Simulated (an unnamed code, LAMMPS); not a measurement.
# Glassy 45P2O5-55ZnO (mol %) (85 atoms): where an added charge goes, part 3 of 5

Does an extra electron or hole in glassy 45P2O5-55ZnO (mol %) (85 atoms) stay spread out, or do the atoms trap it?

unnamed code; Kohn-Sham DFT, PBE, PAW (set soft_1), plane waves.

The cell: 18 P, 11 Zn and 56 O. The quench rate of 500 K/ps far exceeds what a furnace or splat quench reaches. The network of bonds at the start is that of the classical potential that made the cell. Only the Γ point is sampled, in a cell whose shortest periodic width is 11 Å.

So far. Step 2 (Single point at the start): The r.m.s. force at the start is 1.2 eV/Å. Step 3 (Relaxation): The relaxation converged after 30 steps, 7.68 eV below its start, with a largest force component of 0.041 eV/Å.

## Step 5: An extra electron, atoms held

The electron count changes by one with the atoms held: a vertical process, on a uniform background, with spin and a narrow Fermi–Dirac smearing. Its energy against the neutral cell hangs on the program's zero of potential.

Input file input.yaml:

```yaml
crystal:
  lattice:
    - [10.5564, 0.0, 0.0]
    - [0.0, 10.5564, 0.0]
    - [0.0, 0.0, 10.5564]
  atoms:
    [... the 85 atom lines of step 4 ...]
total_charge: -1
kpoints:
  mp_grid: { grid: [1, 1, 1] }
hamiltonian:
  xc: pbe
  pseudopotentials: { kind: paw, paw: { folder: soft_1 } }
scf:
  occupations: { method: fermi_dirac, width: 0.01 }
  lower_state_search: "off"
output:
  forces: true
  stress: true
  populations: true
  dos:
    method: { smearing: { sigma: 0.08 } }
    de: 0.1
    projected: { site_lists: { O: [O], P: [P], Zn: [Zn] } }
  eigenvalues: true
  write_density: true
  write_potential: true
  volumetric_format: npy
magnetization:
  spin_polarized: true
  initial_magnetization: 1
```

Launch:

```bash
dft run input.yaml --threads 4 --pin off --max-ram 8192MiB --backend cpu --events-out ev --progress --plain --runs-dir out
```

Numbers of over 12 decimals in the logs are rounded to 6 here.

The program printed:

```text
[...]
Crystal: 85 atoms, lattice volume = 1176.380 Å³
Basis set: ecut = 420 eV, 22983 PW (Γ), exchange–correlation on 144×144×144 points (8 copies of the dense FFT grid, shifted against one another)
Bands: 365, of which v1, the nominal top of the filled ones, is band 280 counted from 1 (279 counted from 0)
Symmetry: 1 space group operations
[...]
k-points: 1
[...]
Starting moments: Σ|m| = 1 μB on 85 of 85 sites
[...]
SCF iter   1: F=—  HF=-81948.301838 eV  |F-HF|=—  |Δ(HF+E_count)|=         —  Δρ=5.97e-2 (↑5.88e-2 ↓5.97e-2)  dr2=1.45e2  dr2_m=1.30e-2  M=1.000 μB ∫|m|=1.007 μB  β_m=1.00  ethr=3.10e-3  ⟨swp⟩=7.0  Hψ=3696  notcnv=0  defer=39
[...]
spin=Collinear: Resta preconditioning applied to the charge; magnetization (m = ρ↑ − ρ↓) channel mixes plain (no charge-response kernel on spin).
SCF iter   2: F=—  HF=-81915.672002 eV  |F-HF|=—  |Δ(HF+E_count)|=         —  Δρ=3.00e-2 (↑2.98e-2 ↓3.00e-2)  dr2=4.17e1  dr2_m=6.27e-4  M=0.957 μB ∫|m|=0.994 μB  β_m=0.30  ethr=3.10e-3  ⟨swp⟩=3.0  Hψ=1380  notcnv=0  defer=162
[...]
SCF iter   8: F=—  HF=-81904.274584 eV  |F-HF|=—  |Δ(HF+E_count)|=   6.92e-4  Δρ=3.80e-4 (↑3.80e-4 ↓3.43e-4)  dr2=2.82e-3  dr2_m=5.00e-4  M=0.820 μB ∫|m|=0.863 μB  β_m=0.30  ethr=2.46e-6  ⟨swp⟩=4.0  Hψ=1147  notcnv=0  defer=160
[...]
spin-set hold released at iteration 8 (site moments contracting): the magnetisation degrees of freedom join the quasi-Newton model from the next iteration; the mixer history was flushed
SCF iter   9: F=—  HF=-81904.276113 eV  |F-HF|=—  |Δ(HF+E_count)|=   1.53e-3  Δρ=2.84e-4 (↑2.84e-4 ↓2.56e-4)  dr2=1.76e-3  dr2_m=2.72e-4  M=0.822 μB ∫|m|=0.864 μB  β_m=0.65  ethr=5.04e-7  ⟨swp⟩=2.0  Hψ=864  notcnv=0  defer=160
SCF iter  10: F=—  HF=-81904.279239 eV  |F-HF|=—  |Δ(HF+E_count)|=   3.13e-3  Δρ=1.68e-4 (↑1.68e-4 ↓1.50e-4)  dr2=6.94e-4  dr2_m=8.67e-6  M=0.827 μB ∫|m|=0.871 μB  β_m=0.61  ethr=3.16e-7  ⟨swp⟩=2.0  Hψ=1140  notcnv=0  defer=160
[...]
SCF iter  15: F=—  HF=-81904.280901 eV  |F-HF|=—  |Δ(HF+E_count)|=   5.35e-7  Δρ=3.00e-6 (↑2.92e-6 ↓3.00e-6)  dr2=2.40e-7  dr2_m=8.98e-10  M=0.833 μB ∫|m|=0.879 μB  β_m=0.69  ethr=3.83e-10  ⟨swp⟩=3.0  Hψ=1160  notcnv=0  defer=160
SCF iter  16: F=-81904.280901 eV  HF=-81904.280901 eV  |F-HF|=6.69e-10  |Δ(HF+E_count)|=   3.35e-8  Δρ=9.69e-7 (↑9.05e-7 ↓9.69e-7)  dr2=3.27e-8  dr2_m=4.98e-10  M=0.833 μB ∫|m|=0.879 μB  ethr=1.79e-11  ⟨swp⟩=27.5  Hψ=7898  notcnv=0
SCF 1 converged in 16 iterations: F = -81904.280901 eV  dr2 = 3.27e-8
[...]
SCF converged after 16 iterations
Magnetization: 0.8326 μB (279.9163 up, 279.0837 down)
Absolute magnetization: 0.8871 μB (∫|ρ↑−ρ↓|, with the PAW one-centre terms)
[...]
Per-site moments (μB) at R_I (Å): [(0.00547637, 0.610952), (0.00519602, 0.604860), (0.000802811, 0.612526), (0.00154836, 0.623584), (0.00411278, 0.614045), [...]
Free energy (F): -81904.280901 eV
[...]
Internal energy: -81904.275148 eV  (E = F + TS)
E sigma→0 (E₀):  -81904.278024 eV
Entropy (-TS):   -0.005753 eV (-0.068 meV/atom)
Fermi energy:    6.181618 eV
[...]
Σ components = -81904.280901   (vs F -81904.280901, Δ=0.00e0)
--- Forces (eV/Å), atoms counted from 1 ---
  atom   1  P      0.10547474    -0.08482317     0.02921492
  atom   2  P      0.09418822    -0.02673473    -0.03723929
  atom   3  P     -0.11408285     0.12002371    -0.06921918
  atom   4  P     -0.01222919     0.03906080     0.03275459
[...]
atom  85  O      0.03872517    -0.04402351     0.03611526
  max |Σ_I F_I| component: 7.49e-5 eV/Å
--- Stress (GPa, compression-positive) ---
        0.622004       0.236469       0.724483
        0.236470      -0.052138      -0.124268
        0.724482      -0.124267      -0.989748
  P = ⅓ Tr σ = -0.1400 GPa (-1.400 kbar)
--- Band table (eV) ---
[...]
--- Löwdin populations: 85 sites ---
  site symbol       q [e]    m [muB]
     0      P      2.9379     0.0223
     1      P      2.9540     0.0224
     2      P      2.9795     0.0042
[...]
84      O      6.8658     0.0017
  spilling = 0.014534 (of n_electrons = 559.000000)
```

The job ended after 53 s (4 threads of Arm Neoverse V1, shared host; peak memory 2.4 GiB).

An extra electron, atoms held: the energy stands 6.15 eV above that of the reference, with a moment of 0.83 μB.

The levels nearest the highest filled one (over half full), pooled over k-points and spins:

```csv
level less the highest filled one (eV),occupation
-3.21,1
-3.17,1
-3.17,1
0,0.916
0.0479,0.084
1.10,0
1.18,0
1.27,0
```

Spin density in the ab plane at fractional z = 0.112, with atoms of P and Zn and O within 0.2 Å of it.

Values in units of 1e-2 e/Å³, 13 rows by 16 columns, each cell a mean:
```
 0.0  0.0  0.0  0.0  0.1  0.1  0.0  0.0  0.0  0.0  0.0  0.1  0.5  0.7  0.4  0.2
 0.4  0.2  0.1  0.0  0.0  0.0  0.0  0.0  0.0  0.0  0.0  0.1  0.4  1.3  0.6  1.0
 0.2  0.6  0.4  0.0  0.0  0.0  0.0 -0.1  0.1  0.1  0.1  0.0  0.1  0.2  0.0  0.6
 0.3  0.2  0.2  0.1  0.0  0.0  0.0  0.1  0.1  0.2  0.1  0.0  0.0  0.0  0.0  0.0
 0.0  0.0  0.0  0.0  0.0  0.0  0.0  0.1  0.0  0.1  0.0  0.0  0.0  0.0  0.0  0.0
 0.1  0.0  0.0  0.0  0.0  0.0  0.0  0.0  0.1  0.1  0.0  0.0  0.0  0.1  0.1  0.1
 0.3  0.3  0.1  0.0  0.0  0.0  0.0  0.0  0.0  0.0  0.0  0.0  0.0  0.1  0.1  0.2
 0.1  0.2  0.0  0.4  0.1  0.1  0.1  0.0  0.0  0.0  0.0  0.0  0.0  0.0  0.0  0.1
 0.5  0.0  0.0  0.0  0.0  0.1  0.0  0.0  0.0  0.0  0.0  0.0  0.0  0.0  0.0  1.0
 0.1  0.0  0.0  0.0  0.0  0.0  0.0  0.0  0.0  0.0  0.3  0.1  0.0  0.0  0.0  0.1
 0.1  0.0  0.0  0.0  0.0  0.0  0.0  0.0  0.0  0.0  0.0  0.0  0.0  0.0  0.1  0.3
 0.0  0.0  0.0  0.0  0.0  0.0  0.0  0.0  0.0  0.0  0.0  0.0  0.0  0.0  0.3  0.2
 0.0  0.0  0.0  0.0  0.0  0.0  0.0  0.0  0.0  0.0  0.0  0.0  0.1  0.2  0.3  0.2
```
Columns run along a (10.6 Å), rows up along b (10.6 Å). Atoms in or near the plane, at fractional coordinates: P at (0.87, 0.94), P at (0.10, 0.76), Zn at (0.52, 0.66), O at (0.97, 0.32), O at (0.98, 0.85), O at (0.91, 0.08), O at (0.68, 0.23), O at (0.42, 0.83).

## Step 6: An extra electron, atoms relaxed

The atoms now respond to the charge; the energy gained comes from screening by the atoms, from trapping if the charge localises, and from any strain left in the reference.

input.yaml, the sections that differ from step 5:

```yaml
output:
  forces: true
relax:
  f_tol: 0.05
  max_steps: 90
# crystal, total_charge, kpoints, hamiltonian, scf, magnetization: as in step 5
```

The program printed:

```text
[...]
Crystal: 85 atoms, lattice volume = 1176.380 Å³
Basis set: ecut = 420 eV, 22983 PW (Γ), exchange–correlation on 144×144×144 points (8 copies of the dense FFT grid, shifted against one another)
Bands: 365, of which v1, the nominal top of the filled ones, is band 280 counted from 1 (279 counted from 0)
Symmetry: 1 space group operations
[...]
k-points: 1
[...]
Starting moments: Σ|m| = 1 μB on 85 of 85 sites
[...]
SCF iter   1: F=—  HF=-81948.301838 eV  |F-HF|=—  |Δ(HF+E_count)|=         —  Δρ=5.97e-2 (↑5.88e-2 ↓5.97e-2)  dr2=1.45e2  dr2_m=1.30e-2  M=1.000 μB ∫|m|=1.007 μB  β_m=1.00  ethr=3.10e-3  ⟨swp⟩=7.0  Hψ=3696  notcnv=0  defer=39
[...]
SCF iter  12: F=-81904.280896 eV  HF=-81904.280895 eV  |F-HF|=1.29e-6  |Δ(HF+E_count)|=   1.41e-5  Δρ=1.89e-5 (↑1.89e-5 ↓1.79e-5)  dr2=1.29e-5  dr2_m=1.55e-7  M=0.831 μB ∫|m|=0.877 μB  ethr=1.12e-8  ⟨swp⟩=5.0  Hψ=2232  notcnv=0
SCF 1 converged in 12 iterations: F = -81904.280896 eV  dr2 = 1.29e-5
[...]
relax step   1: F+E_penalty+E_count = -81904.28089623 eV  Δ(F+E_penalty+E_count) = +0.000e0 eV  max|allowed force component| = 2.421e-1 eV/Å  Δτ_max = 0.0000 Å  (12 SCF iters, dr2 threshold 6.25e-5 eV, accepted)
[...]
relax step   2: F+E_penalty+E_count = -81904.29666094 eV  Δ(F+E_penalty+E_count) = -1.576e-2 eV  max|allowed force component| = 1.461e-1 eV/Å  Δτ_max = 0.0149 Å  (6 SCF iters, dr2 threshold 3.66e-6 eV, accepted)
[...]
relax step   3: F+E_penalty+E_count = -81904.31054223 eV  Δ(F+E_penalty+E_count) = -1.388e-2 eV  max|allowed force component| = 5.486e-2 eV/Å  Δτ_max = 0.0312 Å  (9 SCF iters, accepted)
[...]
relax step   4: F+E_penalty+E_count = -81904.31252102 eV  Δ(F+E_penalty+E_count) = -1.979e-3 eV  max|allowed force component| = 5.163e-2 eV/Å  Δτ_max = 0.0070 Å  (8 SCF iters, accepted)
[...]
relax step   5: F+E_penalty+E_count = -81904.31492014 eV  Δ(F+E_penalty+E_count) = -2.399e-3 eV  max|allowed force component| = 3.786e-2 eV/Å  Δτ_max = 0.0124 Å  (8 SCF iters, accepted)
SCF converged after 8 iterations
Magnetization: 0.8695 μB (279.9348 up, 279.0652 down)
Absolute magnetization: 0.9285 μB (∫|ρ↑−ρ↓|, with the PAW one-centre terms)
[...]
Per-site moments (μB) at R_I (Å): [(0.00581465, 0.612433), (0.00595843, 0.605616), (0.000784192, 0.612840), (0.00151051, 0.623771), (0.00426035, 0.613992), [...]
Free energy (F): -81904.314920 eV
[...]
Internal energy: -81904.310097 eV  (E = F + TS)
E sigma→0 (E₀):  -81904.312509 eV
Entropy (-TS):   -0.004823 eV (-0.057 meV/atom)
Fermi energy:    6.114485 eV
[...]
--- Forces (eV/Å), atoms counted from 1 ---
  atom   1  P      0.00012776    -0.03786374    -0.02272974
  atom   2  P     -0.01408372     0.01793644     0.03073678
  atom   3  P      0.01812040    -0.00493825     0.01604519
  atom   4  P      0.00308408    -0.00021684     0.00529876
  atom   5  P      0.00628012     0.01827872     0.01160956
  atom   6  P      0.02942365     0.00168801     0.00400864
  atom   7  P     -0.01250312     0.00069019    -0.00501789
  atom   8  P      0.00544524     0.00056586     0.01397553
  atom   9  P     -0.00177624     0.00976808     0.03090814
  atom  10  P      0.00050037     0.00533181     0.00485438
  atom  11  P      0.02753733     0.00716900    -0.00787221
  atom  12  P      0.00793479    -0.00073903    -0.00413872
  atom  13  P      0.00062078     0.02751352     0.00157293
  atom  14  P     -0.01632600    -0.00338037     0.01687573
[...]
atom  84  O      0.00834424    -0.00302661     0.00690639
  atom  85  O     -0.00326144     0.00208680    -0.00054899
  max |Σ_I F_I| component: 5.15e-5 eV/Å
--- Relaxed structure (5 steps of the walk, 5 accepted, 0 SCFs on fresh bases) ---
  F+E_penalty+E_count = -81904.31492014 eV   max|allowed force component| = 3.786e-2 eV/Å
  atoms:
    - { symbol: P, position: [0.707409, 0.013771, 0.881336] }
    - { symbol: P, position: [0.713163, 0.857990, 0.370320] }
    - { symbol: P, position: [0.134992, 0.110512, 0.927995] }
    - { symbol: P, position: [0.650632, 0.251235, 0.255642] }
[...]
- { symbol: O, position: [0.429256, 0.037171, 0.689234] }
```

The job ended after 1.8 min (4 threads; peak memory 2.3 GiB; 6.9 min of CPU time).

The relaxation converged after 5 steps, 0.0340 eV below its start, with a largest force component of 0.038 eV/Å.

An extra electron, atoms relaxed: the energy stands 6.12 eV above that of the reference, with a moment of 0.87 μB.

## Step 7: An extra electron, levels at the relaxed geometry

A single point at the new geometry gives levels and spin density.

input.yaml, the sections that differ from step 6:

```yaml
crystal:
  lattice:
    - [10.5564, 0.0, 0.0]
    - [0.0, 10.5564, 0.0]
    - [0.0, 0.0, 10.5564]
  atoms:
    - { symbol: P, position: [0.70741, 0.01377, 0.88134] }
    - { symbol: P, position: [0.71316, 0.85799, 0.37032] }
    - { symbol: P, position: [0.13499, 0.11051, 0.92799] }
    - { symbol: P, position: [0.65063, 0.25123, 0.25564] }
    - { symbol: P, position: [0.39054, 0.13773, 0.33287] }
    - { symbol: P, position: [0.20002, 0.46979, 0.80741] }
    [... 73 atom lines left out ...]
    - { symbol: O, position: [0.81688, 0.91657, 0.25316] }
    - { symbol: O, position: [0.15074, 0.71866, 0.98758] }
    - { symbol: O, position: [0.97654, 0.55295, 0.59276] }
    - { symbol: O, position: [0.30663, 0.24989, 0.34905] }
    - { symbol: O, position: [0.48282, 0.70852, 0.53935] }
    - { symbol: O, position: [0.42926, 0.03717, 0.68923] }
output:
  forces: true
  stress: true
  populations: true
  dos:
    method: { smearing: { sigma: 0.08 } }
    de: 0.1
    projected: { site_lists: { O: [O], P: [P], Zn: [Zn] } }
  eigenvalues: true
  write_density: true
  write_potential: true
  volumetric_format: npy
# total_charge, kpoints, hamiltonian, scf, magnetization: as in step 6
# relax: removed
```

The program printed:

```text
[...]
Crystal: 85 atoms, lattice volume = 1176.380 Å³
Basis set: ecut = 420 eV, 22983 PW (Γ), exchange–correlation on 144×144×144 points (8 copies of the dense FFT grid, shifted against one another)
Bands: 365, of which v1, the nominal top of the filled ones, is band 280 counted from 1 (279 counted from 0)
Symmetry: 1 space group operations
[...]
k-points: 1
[...]
Starting moments: Σ|m| = 1 μB on 85 of 85 sites
[...]
SCF iter   1: F=—  HF=-81948.086671 eV  |F-HF|=—  |Δ(HF+E_count)|=         —  Δρ=5.95e-2 (↑5.86e-2 ↓5.95e-2)  dr2=1.44e2  dr2_m=1.36e-2  M=1.000 μB ∫|m|=1.007 μB  β_m=1.00  ethr=3.10e-3  ⟨swp⟩=6.0  Hψ=3438  notcnv=0  defer=148
[...]
SCF iter   2: F=—  HF=-81915.636408 eV  |F-HF|=—  |Δ(HF+E_count)|=         —  Δρ=3.00e-2 (↑2.98e-2 ↓3.00e-2)  dr2=4.15e1  dr2_m=6.50e-4  M=0.963 μB ∫|m|=1.000 μB  β_m=0.30  ethr=3.10e-3  ⟨swp⟩=3.0  Hψ=1380  notcnv=0  defer=162
[...]
SCF iter   8: F=—  HF=-81904.308202 eV  |F-HF|=—  |Δ(HF+E_count)|=   6.92e-4  Δρ=3.94e-4 (↑3.94e-4 ↓3.54e-4)  dr2=2.95e-3  dr2_m=5.66e-4  M=0.845 μB ∫|m|=0.890 μB  β_m=0.30  ethr=2.50e-6  ⟨swp⟩=4.0  Hψ=1053  notcnv=0  defer=157
[...]
SCF iter  10: F=—  HF=-81904.313066 eV  |F-HF|=—  |Δ(HF+E_count)|=   3.27e-3  Δρ=1.55e-4 (↑1.55e-4 ↓1.39e-4)  dr2=6.11e-4  dr2_m=1.02e-5  M=0.861 μB ∫|m|=0.909 μB  β_m=0.66  ethr=3.27e-7  ⟨swp⟩=3.0  Hψ=1148  notcnv=0  defer=157
[...]
SCF iter  15: F=—  HF=-81904.314914 eV  |F-HF|=—  |Δ(HF+E_count)|=   5.45e-7  Δρ=2.70e-6 (↑2.70e-6 ↓2.68e-6)  dr2=2.18e-7  dr2_m=1.12e-9  M=0.870 μB ∫|m|=0.920 μB  β_m=0.70  ethr=3.58e-10  ⟨swp⟩=2.5  Hψ=996  notcnv=0  defer=157
SCF iter  16: F=-81904.314914 eV  HF=-81904.314914 eV  |F-HF|=3.94e-9  |Δ(HF+E_count)|=   2.34e-8  Δρ=8.22e-7 (↑8.22e-7 ↓8.22e-7)  dr2=2.54e-8  dr2_m=5.44e-10  M=0.870 μB ∫|m|=0.920 μB  ethr=1.79e-11  ⟨swp⟩=27.0  Hψ=8206  notcnv=0
SCF 1 converged in 16 iterations: F = -81904.314914 eV  dr2 = 2.54e-8
[...]
SCF converged after 16 iterations
Magnetization: 0.8696 μB (279.9348 up, 279.0652 down)
Absolute magnetization: 0.9286 μB (∫|ρ↑−ρ↓|, with the PAW one-centre terms)
[...]
Per-site moments (μB) at R_I (Å): [(0.0058146, 0.612443), (0.00595822, 0.605590), (0.000784627, 0.612841), (0.00151068, 0.623762), (0.00426033, 0.614010), [...]
Free energy (F): -81904.314914 eV
[...]
Internal energy: -81904.310093 eV  (E = F + TS)
E sigma→0 (E₀):  -81904.312503 eV
Entropy (-TS):   -0.004821 eV (-0.057 meV/atom)
Fermi energy:    6.114486 eV
[...]
Σ components = -81904.314914   (vs F -81904.314914, Δ=0.00e0)
--- Forces (eV/Å), atoms counted from 1 ---
  atom   1  P      0.00277742    -0.03678570    -0.02381123
  atom   2  P     -0.01021716     0.01731061     0.03336099
  atom   3  P      0.02073410    -0.00460475     0.01756927
  atom   4  P      0.00363260     0.00234195     0.00708870
[...]
atom  85  O     -0.00349136     0.00133578     0.00041818
  max |Σ_I F_I| component: 4.49e-5 eV/Å
--- Stress (GPa, compression-positive) ---
        0.166866       0.263127       0.767366
        0.263128      -0.530340      -0.158482
        0.767366      -0.158481      -1.475118
  P = ⅓ Tr σ = -0.6129 GPa (-6.129 kbar)
--- Band table (eV) ---
[...]
--- Löwdin populations: 85 sites ---
  site symbol       q [e]    m [muB]
     0      P      2.9389     0.0232
     1      P      2.9597     0.0255
     2      P      2.9802     0.0041
[...]
84      O      6.8654     0.0016
  spilling = 0.014521 (of n_electrons = 559.000000)
```

Wall time 54 s (4 threads); peak memory 2.4 GiB.

An extra electron, levels at the relaxed geometry: the energy stands 6.12 eV above that of the reference, with a moment of 0.87 μB.

The levels nearest the highest filled one (over half full), pooled over k-points and spins:

```csv
level less the highest filled one (eV),occupation
-3.10,1
-3.07,1
-3.07,1
0,0.935
0.0533,0.065
1.08,0
1.16,0
1.23,0
```

Spin density in the ab plane at fractional z = 0.112, with atoms of P and Zn and O within 0.2 Å of it.

Values in units of 1e-2 e/Å³, 13 rows by 16 columns, each cell a mean:
```
 0.0  0.0  0.0  0.0  0.1  0.1  0.0  0.0  0.0  0.0  0.0  0.1  0.6  0.8  0.5  0.2
 0.5  0.2  0.1  0.0  0.0  0.1  0.0  0.0  0.0  0.0  0.0  0.1  0.5  1.6  0.7  1.2
 0.3  0.8  0.4  0.0  0.0  0.0  0.0 -0.1  0.1  0.1  0.1  0.1  0.1  0.2  0.1  0.8
 0.3  0.2  0.2  0.1  0.0  0.0  0.0  0.1  0.1  0.2  0.1  0.0  0.0  0.0  0.0  0.0
 0.0  0.0  0.0  0.0  0.0  0.0  0.0  0.1  0.0  0.1  0.0  0.0  0.0  0.0  0.0  0.0
 0.1  0.0  0.0  0.0  0.0  0.0  0.0  0.0  0.1  0.1  0.0  0.0  0.0  0.1  0.1  0.1
 0.3  0.3  0.1  0.0  0.0  0.0  0.0  0.0  0.0  0.0  0.0  0.0  0.0  0.1  0.1  0.2
 0.1  0.2  0.0  0.4  0.1  0.1  0.1  0.0  0.0  0.0  0.0  0.0  0.0  0.0  0.0  0.1
 0.5  0.0  0.0  0.0  0.0  0.1  0.0  0.0  0.0  0.0  0.0  0.0  0.0  0.0  0.0  1.1
 0.1  0.0  0.0  0.0  0.0  0.0  0.0  0.0  0.0  0.0  0.3  0.2  0.0  0.0  0.0  0.1
 0.2  0.0  0.0  0.0  0.0  0.0  0.0  0.0  0.0  0.0  0.0  0.0  0.0  0.0  0.1  0.4
 0.0  0.0  0.0  0.0  0.0  0.0  0.0  0.0  0.0  0.0  0.0  0.0  0.0  0.0  0.3  0.2
 0.0  0.0  0.0  0.0  0.0  0.0  0.0  0.0  0.0  0.0  0.0  0.0  0.2  0.2  0.4  0.2
```
Columns run along a (10.6 Å), rows up along b (10.6 Å). Atoms in or near the plane, at fractional coordinates: P at (0.87, 0.94), P at (0.10, 0.76), Zn at (0.52, 0.66), O at (0.97, 0.32), O at (0.98, 0.84), O at (0.91, 0.08), O at (0.69, 0.24), O at (0.42, 0.83).

(Continued in part 4 of 5.)

[Logs are printed without paths, hosts, clocks, repeated set-up lines and the standing remarks that a program may print on its own settings, such as how far it seeks lower states.]

[Hosts, paths, dates, database ids (printed as entryN), source tags and the programs' standing remarks are cut or masked in the printed files.]
